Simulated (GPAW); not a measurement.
# 1T-SnBr2 monolayer: work function by functional and basis, part 2 of 2

How far do functional and basis move the work function of 1T-SnBr2 monolayer? Where a layer proves gapped, the work function hangs on where the smearing puts the Fermi level, and the band edges take its place.

GPAW 26.7.0; GPAW, PAW setups; layer in a repeated cell with vacuum, relaxation of atoms and in-plane cell (the session's first sound run).

So far, upper work function (eV): step 3 (plane waves, PBE) 5.35; step 4 (RPBE) 5.14; step 5 (LDA) 5.68; step 6 (GPAW, PAW setups) 5.70; step 7 (revPBE) 5.14.

## 8. OptPBE vdW: xc = "optPBE-vdW"

The same geometry under optPBE-vdW, to see how far the functional moves the levels against the vacuum (the van der Waals functionals take revPBE setups).

File run.py:

```python
import json
import numpy as np
from ase import Atoms
from gpaw import GPAW, PW

slab = Atoms(
    ['Br', 'Sn', 'Br'],
    positions=[
        [2.19742, 1.26868, 9.00000],
        [0.00000, -0.00000, 10.65738],
        [0.00000, 2.53736, 12.31475]],
    cell=[[4.39483, 0.0, 0.0], [-2.19742, 3.80604, 0.0], [0.0, 0.0, 21.3148]],
    pbc=[True, True, False])

slab.calc = GPAW(mode=PW(400), xc='optPBE-vdW', kpts={'size': (9, 9, 1), 'gamma': True},
                 occupations={'name': 'fermi-dirac', 'width': 0.05}, nbands='200%',
                 convergence={'density': 1e-05}, maxiter=200,
                 poissonsolver={'dipolelayer': 'xy'},
                 symmetry={'tolerance': 1e-3}, txt='slab.txt')
result = {}
energy = slab.get_potential_energy()
fermi = slab.calc.get_fermi_level()
v = slab.calc.get_electrostatic_potential().mean((0, 1)) - fermi
n = slab.calc.get_pseudo_density().mean((0, 1))
L = slab.cell[2, 2]
z = np.arange(len(v)) * L / len(v)
low, high = slab.positions[:, 2].min(), slab.positions[:, 2].max()
below, above = np.interp([low - 6.8, high + 6.8], z, v)
slopes = [np.interp(x, z, np.gradient(v, z)) for x in (low - 6.8, high + 6.8)]
eps = np.array([[slab.calc.get_eigenvalues(k, s) for k in range(len(slab.calc.get_ibz_k_points()))]
                for s in range(slab.calc.get_number_of_spins())]) - fermi
top, bottom = eps[eps < 0].max(), eps[eps > 0].min()
dipole = slab.get_dipole_moment()[2]
print(f'energy {energy:.4f} eV, Fermi level {fermi:.4f} eV, dipole {dipole:.5f} e A')
print(f'potential 6.8 A off the faces, from the Fermi level: lower {below:.4f} eV, upper {above:.4f} eV')
print(f'slope of the potential there: lower {slopes[0]:.5f}, upper {slopes[1]:.5f} eV/A')
print(f'nearest levels on the mesh: {top:.4f} and {bottom:.4f} eV')
print('magnetic moment', round(slab.get_magnetic_moment(), 3))
result.update(energy=energy, fermi=fermi, dipole=dipole, below=below, above=above, slopes=slopes, edges=[top, bottom],
              z=z.tolist(), v=v.tolist(), n=n.tolist(), positions=slab.positions.tolist(),
              forces=slab.get_forces(apply_constraint=False).tolist(), moments=slab.get_magnetic_moments().tolist())
json.dump(result, open('result.json', 'w'))
```

Launch:

```
OMP_NUM_THREADS=1 OPENBLAS_NUM_THREADS=1 python run.py
```

Run time: 52 s. Hardware: 1 thread of Arm Neoverse V1, shared host; peak memory 0.46 GiB.

This step gave:

- levels nearest the Fermi level on the mesh: -1.241, 0.9727 eV from the Fermi level
- upper work function: 5.487 eV
- lower work function: 5.482 eV
- upper ionisation energy: 6.728 eV

The electrostatic potential energy of an electron (without an applied field's), less the Fermi level, planar mean by z:

| z (Å) | electrostatic potential energy of an electron (without an applied field's), less the Fermi level, planar mean (eV) |
| --- | --- |
| 0 | 5.48 |
| 1 | 5.48 |
| 2 | 5.48 |
| 3 | 5.48 |
| 4 | 5.48 |
| 5 | 5.48 |
| 6 | 5.48 |
| 7 | 5.41 |
| 8 | 3.96 |
| 9 | -8.05 |
| 10 | -2.99 |
| 11 | -7.27 |
| 12 | -5.63 |
| 13 | 1.57 |
| 14 | 5.30 |
| 15 | 5.48 |
| 16 | 5.49 |
| 17 | 5.49 |
| 18 | 5.49 |
| 19 | 5.49 |
| 20 | 5.49 |
| 21 | 5.49 |

The highest filled level lies 1.24 eV under the Fermi level, so the ionisation energy from the upper face is 5.487 + 1.24 = 6.728 eV, against 6.511 eV in the base run.

## 9. Real-space grid: mode = "fd"

A real-space grid is a second complete basis, so it checks the plane-wave result.

run.py, as its differences from that of step 8:

```diff
@@ -3,3 +3,3 @@
 from ase import Atoms
-from gpaw import GPAW, PW
+from gpaw import GPAW
 
@@ -14,3 +14,3 @@
 
-slab.calc = GPAW(mode=PW(400), xc='optPBE-vdW', kpts={'size': (9, 9, 1), 'gamma': True},
+slab.calc = GPAW(mode='fd', h=0.18, xc='PBE', kpts={'size': (9, 9, 1), 'gamma': True},
                  occupations={'name': 'fermi-dirac', 'width': 0.05}, nbands='200%',
```

It took 1.9 min on 1 thread; peak memory 0.62 GiB.

This step gave:

| Quantity | Value |
| --- | --- |
| dipole along the normal | -6.27e-4 e·Å |
| levels nearest the Fermi level on the mesh | -1.174, 0.9804 eV from the Fermi level |
| upper work function | 5.334 eV |
| lower work function | 5.329 eV |
| upper ionisation energy | 6.508 eV |

Table of electrostatic potential energy of an electron (without an applied field's), less the Fermi level, planar mean by z:

z (Å), electrostatic potential energy of an electron (without an applied field's), less the Fermi level, planar mean (eV) and a bar from the least value:
```
        0        5.3 ##############################
        1        5.3 ##############################
        2        5.3 ##############################
        3        5.3 ##############################
        4        5.3 ##############################
        5        5.3 ##############################
        6        5.3 ##############################
        7        5.3 ##############################
        8        3.9 ###########################
        9       -8.1 
       10       -2.9 ############
       11       -7.2 ##
       12       -5.6 ######
       13        1.5 #####################
       14        5.2 ##############################
       15        5.3 ##############################
       16        5.3 ##############################
       17        5.3 ##############################
       18        5.3 ##############################
       19        5.3 ##############################
       20        5.3 ##############################
       21        5.3 ##############################
```

The highest filled level lies 1.17 eV under the Fermi level, so the ionisation energy from the upper face is 5.334 + 1.17 = 6.508 eV, against 6.511 eV in the base run.

## 10. Atomic orbitals: mode = "lcao"

Atom-centred orbitals end a few angstrom from the surface, which tests how much the density's tail matters.

run.py, as its differences from that of step 9:

```diff
@@ -14,4 +14,4 @@
 
-slab.calc = GPAW(mode='fd', h=0.18, xc='PBE', kpts={'size': (9, 9, 1), 'gamma': True},
-                 occupations={'name': 'fermi-dirac', 'width': 0.05}, nbands='200%',
+slab.calc = GPAW(mode='lcao', basis='dzp', h=0.18, xc='PBE', kpts={'size': (9, 9, 1), 'gamma': True},
+                 occupations={'name': 'fermi-dirac', 'width': 0.05}, nbands='120%',
                  convergence={'density': 1e-05}, maxiter=200,
```

Run time: 15 s. Hardware: 1 thread; peak memory 0.28 GiB.

Numbers from this step:

- levels nearest the Fermi level on the mesh: -1.205, 0.9615 eV from the Fermi level
- upper work function: 5.028 eV
- lower work function: 5.022 eV
- upper ionisation energy: 6.233 eV

The highest filled level lies 1.20 eV under the Fermi level, so the ionisation energy from the upper face is 5.028 + 1.20 = 6.233 eV, against 6.511 eV in the base run.

## 11. Cost and result by level

Times are for 1 thread of Arm Neoverse V1, shared host. The runs compared:

| no. | run | upper ionisation energy (eV) | time | memory (GiB) |
| --- | --- | --- | --- | --- |
| 1 | pw | 6.511 | 39 s | 0.24 |
| 2 | RPBE | 6.426 | 41 s | 0.24 |
| 3 | LDA | 6.767 | 36 s | 0.23 |
| 4 | vdW DF2 | 6.906 | 52 s | 0.46 |
| 5 | revPBE | 6.420 | 41 s | 0.24 |
| 6 | optPBE vdW | 6.728 | 52 s | 0.46 |
| 7 | fd | 6.508 | 1.9 min | 0.62 |
| 8 | lcao | 6.233 | 15 s | 0.28 |

## 12. Side by side

Results and costs are gathered.

This step: comparison of work functions, dipole and cost (GPAW 26.7.0).

Ladder, by row:

```csv
step,code,"work function, upper (eV)","work function, lower (eV)",dipole (e Å),wall time (s),peak memory (GiB),threads
pw,GPAW,5.345,5.34,-6.47e-4,38.83,0.24,1
RPBE,GPAW,5.137,5.131,-6.47e-4,41.18,0.24,1
LDA,GPAW,5.682,5.676,-6.47e-4,35.56,0.23,1
vdW-DF2,GPAW,5.698,5.693,-6.46e-4,51.83,0.46,1
revPBE,GPAW,5.141,5.135,-6.47e-4,41.2,0.24,1
optPBE-vdW,GPAW,5.487,5.482,-6.47e-4,51.96,0.46,1
fd,GPAW,5.334,5.329,-6.27e-4,116,0.62,1
lcao,GPAW,5.028,5.022,-6.27e-4,15.24,0.28,1
```

## 13. A changed run

One more run, with changed settings.

This step: GPAW, PAW setups; slab in vacuum (GPAW 26.7.0).

run.py, as its differences from that of step 10:

```diff
@@ -3,3 +3,4 @@
 from ase import Atoms
-from gpaw import GPAW
+from gpaw import GPAW, PW
+from gpaw.external import ConstantElectricField
 
@@ -14,6 +15,7 @@
 
-slab.calc = GPAW(mode='lcao', basis='dzp', h=0.18, xc='PBE', kpts={'size': (9, 9, 1), 'gamma': True},
-                 occupations={'name': 'fermi-dirac', 'width': 0.05}, nbands='120%',
-                 convergence={'density': 1e-05}, maxiter=200,
+slab.calc = GPAW(mode=PW(400), xc='PBE', kpts={'size': (9, 9, 1), 'gamma': True},
+                 occupations={'name': 'fermi-dirac', 'width': 0.05}, nbands='200%',
+                 convergence={'density': 1e-05}, maxiter=100,
                  poissonsolver={'dipolelayer': 'xy'},
+                 external=ConstantElectricField(3.0, [0, 0, 1]),
                  symmetry={'tolerance': 1e-3}, txt='slab.txt')
```

Wall time 4 min (1 thread); peak memory 0.38 GiB.

The run finished. A setting was moved off its sound value on purpose, so it serves as a test and not as the result.

The fault put into the input: a field far too strong (field = 3.0).

The two runs compared:

| quantity | this run | sound run | difference |
| --- | --- | --- | --- |
| dipole along the normal (e·Å) | 2.7423 | -6.471e-4 | 2.74 |

One result that differs is the dipole along the normal, 2.74 e·Å against -6.5e-4 e·Å.

## 14. Summary of results

```yaml
work_function_upper_and_lower_face_fermi_level_placed_in_the_gap_by_the_smearing: 5.345 and 5.340 eV
ionisation_energy_from_the_upper_face_highest_filled_level_on_the_mesh: 6.51 eV
electron_affinity_from_the_upper_face_lowest_empty_kohn_sham_level_on_the_mesh: 4.35 eV
dipole_along_the_normal: -6.5e-4 e Å
```

What this shows: With plane waves and PBE the ionisation energy from the upper face is 6.51 eV and the Kohn-Sham electron affinity 4.35 eV. The levels nearest the Fermi level on the mesh lie 2.16 eV apart, so the slab is gapped there: the smearing puts the Fermi level inside the gap, and from either face the ionisation energy is the work function plus 1.2 eV. Both are Kohn-Sham levels on the mesh, and semilocal gaps are too small, so the affinity tends to come out too large and the ionisation energy too small. Work functions of a gapped slab move with the place of the Fermi level in the gap; over the runs without a planted fault the highest filled level on the mesh lies 6.23 (lcao) to 6.91 eV (vdW-DF2) under the upper vacuum level. The starting lattice was a guess from atomic radii; the relaxation moved it by 24 %. The small printed dipole stands for a step of 7.0 meV from the lower to the upper face, and the probes find 5.8 meV; values this small are near the numerical noise of both. The layer's cell and atoms come from the relaxation; spin-orbit coupling and temperature are left out.

[Logs are printed without paths, hosts, clocks, repeated set-up lines and the standing remarks that a program may print on its own settings, such as how far it seeks lower states.]

[Hosts, paths, dates, database ids (printed as entryN), source tags and the programs' standing remarks are cut or masked in the printed files.]
